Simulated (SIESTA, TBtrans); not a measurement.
# 2 layers of Ni in Cu(100), on the host's in-plane sites (relaxed at zero bias, lead layers held): electron transport

A study of how the conductance of 2 layers of Ni in Cu(100), on the host's in-plane sites (relaxed at zero bias, lead layers held) changes with the level of theory. The current runs along the third cell vector; the first and last atoms are layers of the leads.

Method: PBE, numerical atomic orbitals (DZP), PseudoDojo norm-conserving files converted to PSML; other levels are named step by step, in the first sound run; inputs show where later runs differ, in SIESTA 5.4.2 and TBtrans 5.4.2.

In doubt: a PseudoDojo file used here is known to give poor structures and forces, which bears on pressures, cells, forces and phonons.

**1. The starting structure**

The cell holds 14 atoms: 12 Cu and 2 Ni. Cell: a = 2.574 Å, b = 2.574 Å, c = 25.132 Å, α = 90.0°, β = 90.0°, γ = 90.0°. Regions: left electrode layer, 4 atoms (4 Cu); scattering region, 6 atoms (4 Cu and 2 Ni); right electrode layer, 4 atoms (4 Cu). The structure's axis is c.

**2. Relaxation with the leads held**

The cell was put together by a script, and a conductance hangs on how the channel binds, so the channel relaxes first, in a cell of fixed length. The input lists the atoms that are held; the electrode layers are among them, since they must match the electrode run.

RELAX.fdf reads:

```
SystemLabel RELAX
NumberOfAtoms 14
NumberOfSpecies 2
%block ChemicalSpeciesLabel
  1 29 Cu
  2 28 Ni
%endblock ChemicalSpeciesLabel
LatticeConstant 1.0 Ang
%block LatticeVectors
  2.573869 0.000000 0.000000
  0.000000 2.573869 0.000000
  0.000000 0.000000 25.131738
%endblock LatticeVectors
AtomicCoordinatesFormat Ang
%block AtomicCoordinatesAndAtomicSpecies
  0.000000 0.000000 0.910000 1
  1.286934 1.286934 2.730000 1
  0.000000 0.000000 4.550000 1
  1.286934 1.286934 6.370000 1
  0.000000 0.000000 8.190000 1
  1.286934 1.286934 10.010000 1
  0.000000 0.000000 11.742934 2
  1.286934 1.286934 13.388803 2
  0.000000 0.000000 15.121738 1
  1.286934 1.286934 16.941738 1
  0.000000 0.000000 18.761738 1
  1.286934 1.286934 20.581738 1
  0.000000 0.000000 22.401738 1
  1.286934 1.286934 24.221738 1
%endblock AtomicCoordinatesAndAtomicSpecies
%block DM.InitSpin
  7 0.70
  8 0.70
%endblock DM.InitSpin
XC.Functional GGA
XC.Authors PBE
PAO.BasisSize DZP
PAO.EnergyShift 0.01 Ry
PAO.SplitNorm 0.15
Mesh.Cutoff 200 Ry
ElectronicTemperature 1200 K
Spin polarized
MaxSCFIterations 100
SCF.MustConverge false
SCF.DM.Tolerance 0.001
SCF.H.Tolerance 0.01 eV
SCF.Mixer.Method Pulay
SCF.Mixer.Weight 0.1
SCF.Mixer.History 8
WriteMullikenPop 1
%block kgrid.MonkhorstPack
  4 0 0 0.0
  0 4 0 0.0
  0 0 1 0.0
%endblock kgrid.MonkhorstPack
Diag.ParallelOverK true
MD.TypeOfRun Broyden
MD.Steps 14
MD.MaxForceTol 0.1 eV/Ang
MD.MaxDispl 0.15 Ang
Geometry.Must.Converge false
WriteForces true
WriteMDXmol true
%block Geometry.Constraints
  atom [1 -- 4]
  atom [11 -- 14]
%endblock Geometry.Constraints
```

On the command line:

```sh
$ OMP_NUM_THREADS=1 mpirun -n 4 siesta RELAX.fdf > relax.out
```

What it wrote:

```text
[set-up: chosen lines alone; mixer, timer, moment and ruler lines and repeats of a warning are left out throughout]
                           *  WELCOME TO SIESTA  *
reinit: Reading from file RELAX.fdf
reinit: System Label: RELAX
Semicore shell(s) with  8 electrons included in the valence for Cu
Semicore shell(s) with  8 electrons included in the valence for Ni
%block PAO.Basis                 # Define Basis set
# WARNING: This information might be incomplete!
Cu                    5                    # Species label, number of l-shells
 n=3   0   1                         # n, l, Nzeta
   2.152
   1.000
 n=4   0   2                         # n, l, Nzeta
   6.292      4.520
   1.000      1.000
 n=3   1   1                         # n, l, Nzeta
   2.384
   1.000
 n=4   1   1                         # n, l, Nzeta
   6.292
   1.000
 n=3   2   2                         # n, l, Nzeta
   4.057      2.474
   1.000      1.000
Ni                    5                    # Species label, number of l-shells
 n=3   0   1                         # n, l, Nzeta
   2.208
   1.000
 n=4   0   2                         # n, l, Nzeta
   6.167      4.453
   1.000      1.000
 n=3   1   1                         # n, l, Nzeta
   2.442
   1.000
 n=4   1   1                         # n, l, Nzeta
   6.167
   1.000
 n=3   2   2                         # n, l, Nzeta
   3.774      2.322
   1.000      1.000
%endblock PAO.Basis
siesta: System type = bulk
initatomlists: Number of atoms, orbitals, and projectors:     14   266   252
redata: Spin configuration                          = collinear
redata: Mesh Cutoff                                 =   200.0000 Ry
redata: Max. number of SCF Iter                     =      100
Total number of electrons:   264.000000
siesta: k-grid: Number of k-points = 11
  [ 1 -- 4 ]
  [ 11 -- 14 ]
                        Begin Broyden opt. move =      0
Attempting to read DM from file... Failed...
InitMesh: MESH = 24 x 24 x 216 = 124416
InitMesh: Mesh cutoff (required, used) =   200.000   204.157 Ry
[...]
iscf     Eharris(eV)        E_KS(eV)     FreeEng(eV)     dDmax    Ef(eV) dHmax(eV)
   scf:    1   -68707.270015   -70266.500163   -70267.198853  1.246994  3.499310222.707482
   scf:    2   124412.629797    -9189.769349    -9189.923498 13.567044  9.699878**********
   scf:    3   -78816.429221   -70317.074492   -70317.471926 13.965734  2.212024250.260226
   scf:    4   -70035.303251   -70835.325828   -70835.666180  0.603407  1.140194 94.937349
   scf:    5   -71002.536985   -70967.950436   -70968.243673  0.174478  0.291713 58.519422
   scf:    6   -69932.810166   -70714.506642   -70714.814409  0.393983 -0.478434179.883620
   scf:    7   -69033.024235   -69980.443768   -69980.812633  0.265459  0.156351328.385208
   scf:    8   -71376.878597   -70936.437168   -70936.717850  0.378167 -0.780175 97.890394
   scf:    9   -70985.287048   -70961.895625   -70962.167696  0.020847 -0.823425 83.082928
   scf:   10   -71028.215496   -71028.229098   -71028.419820  0.140237 -1.115982  1.871391
   scf:   11   -71027.935024   -71028.156366   -71028.338520  0.009176 -1.155128  4.013226
   scf:   12   -71028.348495   -71028.291923   -71028.480378  0.006485 -1.143117  1.727142
[... 40 or more further cycles, with the geometry moves between them ...]
   scf:    3   -74715.365193   -70992.759770   -70992.893022 36.451965 -1.443883 58.463779
   scf:    4   -71039.126674   -71023.455425   -71023.611520  0.055180 -1.395542 22.996634
   scf:    5   -71027.393383   -71025.596069   -71025.758214  0.009770 -1.359955 17.201483
   scf:    6   -71028.964039   -71027.584672   -71027.760491  0.012964 -1.312605  9.082205
   scf:    7   -71028.253841   -71027.947634   -71028.128541  0.003798 -1.299569  6.632617
   scf:    8   -71028.435593   -71028.233036   -71028.420338  0.004558 -1.283940  3.743802
   scf:    9   -71028.363838   -71028.306741   -71028.496940  0.002040 -1.276563  2.373337
   scf:   10   -71028.341306   -71028.354644   -71028.550326  0.003753 -1.263385  0.174258
   scf:   11   -71028.355856   -71028.355388   -71028.550677  0.000449 -1.263249  0.024715
   scf:   12   -71028.355545   -71028.355476   -71028.550681  0.000114 -1.263301  0.019877
   scf:   13   -71028.355339   -71028.355412   -71028.550684  0.000067 -1.263268  0.012687
   scf:   14   -71028.355496   -71028.355455   -71028.550685  0.000051 -1.263362  0.008001
SCF Convergence by DM+H criterion
max |DM_out - DM_in|         :     0.0000514809
max |H_out - H_in|      (eV) :     0.0080014180
SCF cycle converged after 14 iterations
[...]
siesta: E_KS(eV) =           -71028.3555
[...]
Max    0.066141    constrained
[...]
outcoor: Relaxed atomic coordinates (Ang):
[...]
siesta: Final energy (eV):
siesta:  Band Struct. =   -9727.261508
siesta:       Kinetic =   32693.941867
siesta:       Hartree =   21191.381048
siesta:         Edftu =       0.000000
siesta:       Eso     =       0.000000
siesta:    Ext. field =       0.000000
siesta:         Exch. =   -8333.623002
siesta:         Corr. =    -443.639515
siesta:     Bulk bias =       0.000000
siesta:   Exch.-corr. =   -8777.262518
siesta:  Ion-electron =  -75725.324297
siesta:       Ion-ion =  -40411.091556
siesta:       Ekinion =       0.000000
siesta: D3 dispersion =       0.000000
siesta:         Total =  -71028.355455
siesta:         Fermi =      -1.263362
[...]
WARNING: BASIS_ENTHALPY and BASIS_HARRIS_ENTHALPY files are deprecated. They will be removed in future releases.
[...]
Mulliken Atomic Populations:
Atom #   charge [q] valence [e]      Sz [e]  Species
     1    -0.000003   19.000003   -0.004455  Cu
     2    -0.000195   19.000195   -0.004300  Cu
     3     0.000053   18.999947   -0.004709  Cu
     4     0.001609   18.998391   -0.006866  Cu
     5     0.013055   18.986945   -0.011444  Cu
     6    -0.154252   19.154252   -0.027010  Cu
     7     0.139735   17.860265    0.312544  Ni
     8     0.139763   17.860237    0.312536  Ni
     9    -0.154292   19.154292   -0.027004  Cu
    10     0.013069   18.986931   -0.011447  Cu
    11     0.001620   18.998380   -0.006867  Cu
    12     0.000039   18.999961   -0.004709  Cu
    13    -0.000195   19.000195   -0.004301  Cu
    14    -0.000004   19.000004   -0.004456  Cu
-------------------------------------------
 Total    -0.000000                0.507512
[...]
Job completed
Job completed
```

Run time: 65 s. Hardware: 4 MPI ranks of Arm Neoverse V1, shared host; peak memory 0.81 GiB.

The steps of the relaxation:

| step | energy less that of the first step (eV) |
| --- | --- |
| 1 | 0.0000 |
| 2 | -0.0016 |
| 3 | 0.0019 |

The atoms that moved most (Å):

| atom | dx | dy | dz | length |
| --- | --- | --- | --- | --- |
| Cu6 | 0.000 | 0.000 | -0.027 | 0.027 |
| Cu9 | 0.000 | 0.000 | 0.027 | 0.027 |
| Cu10 | 0.000 | 0.000 | -0.009 | 0.009 |
| Cu5 | 0.000 | 0.000 | 0.009 | 0.009 |

Final coordinates:

```xyz
14
Lattice="2.5739 0.0000 0.0000 0.0000 2.5739 0.0000 0.0000 0.0000 25.1317" Properties=species:S:1:pos:R:3 pbc="T T T"
Cu    0.0000    0.0000    0.9100
Cu    1.2869    1.2869    2.7300
Cu    0.0000    0.0000    4.5500
Cu    1.2869    1.2869    6.3700
Cu    0.0000    0.0000    8.1986
Cu    1.2869    1.2869    9.9827
Ni    0.0000    0.0000   11.7419
Ni    1.2869    1.2869   13.3900
Cu    0.0000    0.0000   15.1491
Cu    1.2869    1.2869   16.9331
Cu    0.0000    0.0000   18.7617
Cu    1.2869    1.2869   20.5817
Cu    0.0000    0.0000   22.4017
Cu    1.2869    1.2869   24.2217
```

Numbers from this step:

```
free energy                            : -71028.5507 eV
Fermi energy                           : -1.263 eV
orbitals                               : 266
largest force component on a free atom : 0.06614 eV/Å
geometry steps                         : 4
```

Mulliken moment by atom:

| atom | Mulliken moment (μB) |
| --- | --- |
| Cu1 | -0.004 |
| Cu2 | -0.004 |
| Cu3 | -0.004 |
| Cu4 | -0.007 |
| Cu5 | -0.011 |
| Cu6 | -0.027 |
| Ni7 | 0.312 |
| Ni8 | 0.312 |
| Cu9 | -0.027 |
| Cu10 | -0.011 |
| Cu11 | -0.007 |
| Cu12 | -0.004 |
| Cu13 | -0.004 |
| Cu14 | -0.004 |

The path lists 3 of the run's 4 geometries; the energy of the last one is missing from the table. From the first geometry to the last the energy changes by -0.00865 eV.

**3. The electrode**

This step: PBE, numerical atomic orbitals (DZP), PseudoDojo norm-conserving files converted to PSML; periodic bulk run (SIESTA 5.4.2).

System of this step: principal layer of the lead. The cell holds 4 atoms: 4 Cu. Cell: a = 2.574 Å, b = 2.574 Å, c = 7.280 Å, α = 90.0°, β = 90.0°, γ = 90.0°. The structure's axis is c.

The half-infinite leads enter through self-energies, which come from the Hamiltonian of one bulk principal layer. This run also gives the lead's Fermi level, to which the junction is matched.

ELEC.fdf reads:

```
SystemLabel ELEC
NumberOfAtoms 4
NumberOfSpecies 2
%block ChemicalSpeciesLabel
  1 29 Cu
  2 28 Ni
%endblock ChemicalSpeciesLabel
LatticeConstant 1.0 Ang
%block LatticeVectors
  2.573869 0.000000 0.000000
  0.000000 2.573869 0.000000
  0.000000 0.000000 7.280000
%endblock LatticeVectors
AtomicCoordinatesFormat Ang
%block AtomicCoordinatesAndAtomicSpecies
  0.000000 0.000000 0.910000 1
  1.286934 1.286934 2.730000 1
  0.000000 0.000000 4.550000 1
  1.286934 1.286934 6.370000 1
%endblock AtomicCoordinatesAndAtomicSpecies
%block DM.InitSpin
%endblock DM.InitSpin
XC.Functional GGA
XC.Authors PBE
PAO.BasisSize DZP
PAO.EnergyShift 0.01 Ry
PAO.SplitNorm 0.15
Mesh.Cutoff 300 Ry
ElectronicTemperature 300 K
Spin polarized
MaxSCFIterations 200
SCF.MustConverge true
SCF.DM.Tolerance 0.0001
SCF.H.Tolerance 0.001 eV
SCF.Mixer.Method Pulay
SCF.Mixer.Weight 0.05
SCF.Mixer.History 10
WriteMullikenPop 1
%block kgrid.MonkhorstPack
  10 0 0 0.0
  0 10 0 0.0
  0 0 14 0.0
%endblock kgrid.MonkhorstPack
Diag.ParallelOverK true
TS.HS.Save true
TS.DE.Save true
```

On the command line:

```sh
$ OMP_NUM_THREADS=1 mpirun -n 4 siesta ELEC.fdf > periodic.lead.out
```

What it wrote:

```text
[set-up: chosen lines alone; mixer, timer, moment and ruler lines and repeats of a warning are left out throughout]
                           *  WELCOME TO SIESTA  *
reinit: Reading from file ELEC.fdf
*** WARNING:  FDF module: fdf_read: block DM.InitSpin is empty...
reinit: System Label: ELEC
Semicore shell(s) with  8 electrons included in the valence for Cu
Semicore shell(s) with  8 electrons included in the valence for Ni
%block PAO.Basis                 # Define Basis set
# WARNING: This information might be incomplete!
Cu                    5                    # Species label, number of l-shells
 n=3   0   1                         # n, l, Nzeta
   2.152
   1.000
 n=4   0   2                         # n, l, Nzeta
   6.292      4.520
   1.000      1.000
 n=3   1   1                         # n, l, Nzeta
   2.384
   1.000
 n=4   1   1                         # n, l, Nzeta
   6.292
   1.000
 n=3   2   2                         # n, l, Nzeta
   4.057      2.474
   1.000      1.000
Ni                    5                    # Species label, number of l-shells
 n=3   0   1                         # n, l, Nzeta
   2.208
   1.000
 n=4   0   2                         # n, l, Nzeta
   6.167      4.453
   1.000      1.000
 n=3   1   1                         # n, l, Nzeta
   2.442
   1.000
 n=4   1   1                         # n, l, Nzeta
   6.167
   1.000
 n=3   2   2                         # n, l, Nzeta
   3.774      2.322
   1.000      1.000
%endblock PAO.Basis
siesta: System type = bulk
initatomlists: Number of atoms, orbitals, and projectors:      4    76    72
redata: Spin configuration                          = collinear
redata: Mesh Cutoff                                 =   300.0000 Ry
redata: Max. number of SCF Iter                     =      200
Total number of electrons:    76.000000
siesta: k-grid: Number of k-points = 760
Attempting to read DM from file... Failed...
InitMesh: MESH = 30 x 30 x 80 = 72000
InitMesh: Mesh cutoff (required, used) =   300.000   333.748 Ry
[...]
iscf     Eharris(eV)        E_KS(eV)     FreeEng(eV)     dDmax    Ef(eV) dHmax(eV)
   scf:    1   -20458.985975   -20577.881684   -20577.889031  0.927116  3.746215 26.729476
   scf:    2   -20609.999254   -20594.457319   -20594.463731  0.179777  2.907721 22.420619
   scf:    3   -20644.184791   -20633.299508   -20633.303288  0.623145 -0.864593  0.222899
   scf:    4   -20633.321980   -20633.315168   -20633.318667  0.010739 -0.843654  0.258541
   scf:    5   -20633.312623   -20633.315397   -20633.318453  0.031576 -1.021908  0.202466
   scf:    6   -20633.315835   -20633.317989   -20633.321315  0.011769 -1.014779  0.039898
   scf:    7   -20633.319214   -20633.318678   -20633.321918  0.006318 -1.051118  0.033907
mix: Pulay -- inversion failed, > SVD [rank/size] 4 / 6
   scf:    8   -20633.318842   -20633.318786   -20633.322004  0.000553 -1.045868  0.001051
   scf:    9   -20633.318790   -20633.318788   -20633.322004  0.000086 -1.046088  0.000132
SCF Convergence by DM+H criterion
max |DM_out - DM_in|         :     0.0000864785
max |H_out - H_in|      (eV) :     0.0001318020
SCF cycle converged after 9 iterations
[...]
siesta: E_KS(eV) =           -20633.3188
[...]
Max    0.000013    constrained
[...]
siesta: Final energy (eV):
siesta:  Band Struct. =   -2792.903386
siesta:       Kinetic =    9460.153674
siesta:       Hartree =    6201.594819
siesta:         Edftu =       0.000000
siesta:       Eso     =       0.000000
siesta:    Ext. field =       0.000000
siesta:         Exch. =   -2409.182096
siesta:         Corr. =    -127.742722
siesta:     Bulk bias =       0.000000
siesta:   Exch.-corr. =   -2536.924819
siesta:  Ion-electron =  -22032.941791
siesta:       Ion-ion =  -11725.200672
siesta:       Ekinion =       0.000000
siesta: D3 dispersion =       0.000000
siesta:         Total =  -20633.318788
siesta:         Fermi =      -1.046088
[...]
WARNING: BASIS_ENTHALPY and BASIS_HARRIS_ENTHALPY files are deprecated. They will be removed in future releases.
[...]
Mulliken Atomic Populations:
Atom #   charge [q] valence [e]      Sz [e]  Species
     1    -0.000001   19.000001    0.000000  Cu
     2     0.000001   18.999999    0.000000  Cu
     3    -0.000001   19.000001    0.000000  Cu
     4     0.000001   18.999999    0.000000  Cu
-------------------------------------------
 Total    -0.000000                0.000000
[...]
Job completed
Job completed
```

Run time: 23 s. Hardware: 4 MPI ranks; peak memory 0.72 GiB.

Numbers from this step:

* free energy: -20633.3220 eV
* Fermi energy: -1.046 eV
* orbitals: 76
* largest coupling past the next principal layer: 0 eV

The Mulliken moment vanishes on all atoms.

SIESTA lists orbital radii in bohr. The longest on the lead's atoms, 6.29 bohr, is 3.33 Å, so two such orbitals overlap up to 6.66 Å; the nearest atoms of layers two apart are 9.28 Å apart. The projectors of the pseudopotentials let the Hamiltonian reach a little farther than the overlap.

A principal layer may touch only the next one. The stored Hamiltonian has no element past the next layer.

(Continued in part 2 of 3.)

[Logs are printed without paths, hosts, clocks, repeated set-up lines and the standing remarks that a program may print on its own settings, such as how far it seeks lower states.]

[Hosts, paths, dates, database ids (printed as entryN), source tags and the programs' standing remarks are cut or masked in the printed files.]

[The hand estimate by Mott's formula is printed only where it lies within 25 % of the full integral.]
